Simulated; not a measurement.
**Random wurtzite alloy of AlN and GaN (72 atoms), the geometry as built**

Wurtzite AlN, 3 x 3 x 2 conventional cells, 4 of 36 Al sites given to Ga at random (x = 0.111), lattice by Vegard's rule (a = 3.121 Å, c = 5.005 Å); not relaxed, displaced by a Gaussian of 0.02 Å.

This is the geometry as built. Method: Kohn-Sham DFT, PBE, PAW (set soft_2), plane waves; cutoff 420 eV, Γ point, fixed occupations.

Cell vectors (Å):

```
9.362 0.000 0.000
-4.681 8.108 0.000
0.000 0.000 10.009
```

Positions in Å, forces in eV/Å, q the intrinsic-atomic-orbital charge in e:

```csv
atom,x,y,z,q,fx,fy,fz
Al1,0.007,0.017,0.011,1.10,0.258,0.044,-0.334
N2,-0.015,1.825,0.597,-1.10,0.477,0.108,-0.259
Al3,0.000,1.801,2.483,1.11,-0.152,0.239,0.478
N4,9.324,0.013,3.084,-1.03,1.613,0.594,0.508
Al5,0.006,0.013,4.996,1.11,-0.071,-0.039,0.193
N6,-0.026,1.820,5.602,-1.03,1.340,-0.423,-0.096
Al7,-0.013,1.816,7.479,1.11,0.266,0.106,0.478
N8,0.006,0.039,8.091,-1.09,-0.180,-0.509,0.045
Al9,7.781,2.727,0.005,1.12,0.557,-0.428,-0.291
N10,-1.605,4.477,0.595,-1.11,0.398,0.685,-0.336
Al11,-1.579,4.497,2.487,1.11,0.001,0.341,0.387
N12,7.784,2.713,3.103,-1.03,0.309,-0.165,-1.873
Ga13,-1.565,2.739,4.968,0.76,-0.395,-0.694,0.673
N14,-1.564,4.498,5.610,-1.03,-0.133,1.367,0.259
Al15,-1.585,4.476,7.506,1.11,0.531,0.854,-0.034
N16,7.789,2.716,8.093,-1.12,0.467,-0.099,0.415
Al17,6.214,5.391,9.982,1.10,0.114,0.473,0.331
N18,-3.117,7.196,0.576,-1.09,0.015,0.217,0.335
Al19,-3.140,7.210,2.541,1.09,0.078,-0.224,-0.569
N20,6.221,5.388,3.089,-1.10,0.005,0.119,0.352
Al21,6.197,5.383,5.031,1.11,1.103,0.662,-0.482
N22,-3.116,7.205,5.620,-1.10,-0.129,0.010,-0.592
Al23,-3.094,7.217,7.498,1.12,-0.682,0.238,0.376
N24,-3.122,5.435,8.071,-1.10,-0.284,-0.747,0.197
Al25,3.152,0.009,0.006,1.11,-0.567,-0.447,0.244
N26,3.144,1.806,0.587,-1.11,-0.291,0.022,0.107
Al27,3.119,1.841,2.484,1.10,-0.068,-0.912,0.636
N28,-1.580,8.098,3.114,-1.09,0.198,0.487,-0.284
Al29,-1.548,8.092,5.026,1.11,-0.464,0.016,-0.448
N30,3.138,1.778,5.579,-1.10,-0.315,0.530,0.228
Al31,3.130,1.800,7.497,1.10,-0.091,-0.088,0.081
N32,3.106,0.000,8.121,-1.04,-0.274,0.756,0.115
Al33,1.596,2.696,10.003,1.09,-0.714,0.320,-0.193
N34,1.559,4.526,0.607,-1.10,-0.176,-0.480,-0.438
Al35,1.571,4.478,2.493,1.10,-0.306,0.943,0.442
N36,1.554,2.731,3.126,-1.10,0.108,-0.649,-0.435
Al37,1.579,2.721,5.027,1.10,-0.391,-0.075,0.184
N38,1.580,4.558,5.595,-1.10,-0.246,-0.953,0.282
Al39,1.600,4.537,7.526,1.11,-1.099,-0.462,-0.385
N40,1.571,2.722,8.070,-1.09,-0.046,-0.126,0.228
Al41,-0.035,5.403,9.998,1.11,0.317,0.127,0.299
N42,-0.001,7.206,0.643,-1.03,-0.557,-0.419,-0.633
Al43,-0.014,7.184,2.503,1.11,0.208,0.474,0.693
N44,-0.014,5.404,3.091,-1.10,0.122,-0.449,-0.007
Al45,-0.004,5.396,5.007,1.12,-0.055,0.277,-0.055
N46,-0.030,7.201,5.614,-1.03,0.733,0.002,-1.461
Ga47,0.007,7.229,7.495,0.76,-0.234,-0.088,0.367
N48,0.020,5.430,8.093,-1.02,-0.452,-1.415,0.490
Ga49,6.260,0.028,0.018,0.77,-0.685,-0.462,-0.261
N50,6.255,1.826,0.561,-1.03,-0.454,0.991,0.825
Al51,6.255,1.803,2.485,1.12,-0.123,-0.439,0.197
N52,1.585,8.092,3.115,-1.01,-1.577,0.915,0.157
Al53,6.234,0.031,5.031,1.11,0.171,-0.496,-0.305
N54,6.200,1.831,5.624,-1.03,-0.101,-0.609,0.137
Al55,6.293,1.788,7.543,1.12,-1.171,0.625,-0.588
N56,6.242,0.029,8.102,-0.96,1.014,-0.165,-0.587
Al57,4.673,2.700,9.991,1.11,0.269,0.320,0.261
N58,4.671,4.505,0.617,-1.11,-0.180,-0.153,-0.755
Al59,4.663,4.487,2.494,1.11,0.420,0.341,0.243
N60,4.694,2.696,3.083,-1.11,-0.194,-0.018,-0.125
Al61,4.669,2.697,4.972,1.11,0.225,0.076,0.538
N62,4.685,4.526,5.607,-1.12,-0.292,-1.136,0.072
Al63,4.663,4.499,7.495,1.10,0.341,-0.036,0.487
N64,4.671,2.688,8.115,-1.10,0.348,0.297,-0.394
Al65,3.111,5.404,0.016,1.11,0.131,0.546,0.004
N66,3.124,7.266,0.591,-0.95,1.065,-1.554,-0.810
Ga67,3.118,7.187,2.496,0.77,-0.160,0.067,0.159
N68,3.139,5.397,3.094,-1.02,-0.311,-1.403,0.458
Al69,3.149,5.358,5.034,1.11,-0.463,1.391,-0.807
N70,3.146,7.200,5.560,-1.09,-0.482,0.047,0.655
Al71,3.111,7.213,7.494,1.10,0.502,0.123,-0.036
N72,3.102,5.397,8.101,-1.11,0.859,0.612,0.261
```

Only the Γ point is sampled, in a cell whose shortest periodic width is 8 Å.

The r.m.s. force component is 0.544 eV/Å; the longest force, 2.05 eV/Å, acts on N66.

Cost of the run (SCF and DOS, PBE, Al8GaN9, 72 atoms, k-mesh 1×1×1, cutoff 420 eV): 3.7 s of wall time on 4 threads of Intel Xeon Platinum 8581C at 2.30GHz (Emerald Rapids), shared host.

[Logs are printed without paths, hosts, clocks, repeated set-up lines and the standing remarks that a program may print on its own settings, such as how far it seeks lower states.]

[Hosts, paths, dates, database ids (printed as entryN), source tags and the programs' standing remarks are cut or masked in the printed files.]
